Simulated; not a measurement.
Entries from a set of simulations; values are calculated unless marked as measured.

```json
{"subject": "Tc of Pd-Rh-Rh-Pd stack of (111) layers from its phonons", "lattice_ang": [[2.6756, -0.0, 0.0], [-1.3378, 2.3171, -0.0], [0.0, -0.0, 36.9636]], "atoms": [["Pd", 1.0, 0.0, 0.1487], ["Rh", 0.3333, 0.6667, 0.2095], ["Rh", 0.6667, 0.3333, 0.2662], ["Pd", 0.0, 1.0, 0.327]], "method": "DFT PBEsol, scalar-relativistic, plane waves, PAW; PAW set soft_1", "program": "unnamed code", "settings_of_one_run": "cutoff 420 eV, 12×12×1 k-mesh, Methfessel-Paxton occupations, smearing width 0.2 eV, 24×24×1 scattering mesh, 3×3×1 q-mesh, PAW set soft 1", "cost": "9 runs, 40 min in all on 4 threads of Arm Neoverse V2, shared host (the runs of this entry)", "notes": "Values taken over the cell’s volume include its vacuum. The program’s warnings: symmetry narrowed by fft grid. The structure is a hand-built model. By the run’s own test λ is not converged in the fine mesh: it moves by 10 % between the two finest, and by up to 14 % in the other runs. The run’s transport test calls it not converged in the mesh; ρ(300 K) moves by 4 % in the component that moves most. μ* is a typed number, phonons are harmonic, and spin fluctuations are left out; with λ this near or under μ*(1 + 0.62 λ), the formulas give Tc only to its order of magnitude, or none.", "results": {"meshes": "q 3×3×1, k 12×12×1, scattering 24×24×1", "coupling_constant_lambda": "0.218", "log_mean_phonon_energy_omega_log": "18.1 meV"}}
```

[Logs are printed without paths, hosts, clocks, repeated set-up lines and the standing remarks that a program may print on its own settings, such as how far it seeks lower states.]

[Hosts, paths, dates, database ids (printed as entryN), source tags and the programs' standing remarks are cut or masked in the printed files.]
